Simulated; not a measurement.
Some values are withheld and marked by numbers in brackets.

## The perfect Ni wire along [110], 8 atoms a period

The cell holds 8 atoms: 8 Ni. Cell: a = 10.320 Å, b = 11.778 Å, c = 2.385 Å, α = 90.0°, β = 90.0°, γ = 90.0°. Vacuum lies along a and b. The structure's axis is c.

```
method                                                      : DFT PBE, plane waves, PAW; relaxation of a wire's period; PAW set soft_1 (and 1 further level or step)
program                                                     : unnamed code
settings of one run                                         : cutoff 420 eV, 1×1×33 k-mesh, Fermi-Dirac occupations, smearing width 0.05 eV, collinear spin, PAW set soft 1, starting moments 0.8 0.8 0.8 0.8 0.8 0.8 0.8 0.8 μB
cost                                                        : 2 runs, 2.1 min in all on 4 threads of Intel Xeon Platinum 8375C at 2.90GHz (Ice Lake), shared host (the runs of this entry)
notes                                                       : The run is spin-polarised, with a total moment of 6.11 μB a cell (absolute 6.84). Values taken over the cell’s volume include its vacuum. No search over magnetic orders was made; another may lie lower.
cell length, PBE                                            : 2.385 Å
absolute moment, PBE                                        : 6.80 μB
ballistic conductance by band crossings, a lower bound, PBE : [1]
```

**Question.** What are the withheld values?

[1] ballistic conductance by band crossings, a lower bound, PBE (Ni wire along [110], 8 atoms a period): 10 G₀. Under PBE the cell's length is 2.39 Å, the absolute moment is 6.80 μB a cell, and the bands cross the Fermi level 20 times between Γ and Z, which gives a perfect wire at least 10 G₀ (opposite crossings within one step of the path cancel in such a count).

[Logs are printed without paths, hosts, clocks, repeated set-up lines and the standing remarks that a program may print on its own settings, such as how far it seeks lower states.]

[Hosts, paths, dates, database ids (printed as entryN), source tags and the programs' standing remarks are cut or masked in the printed files.]
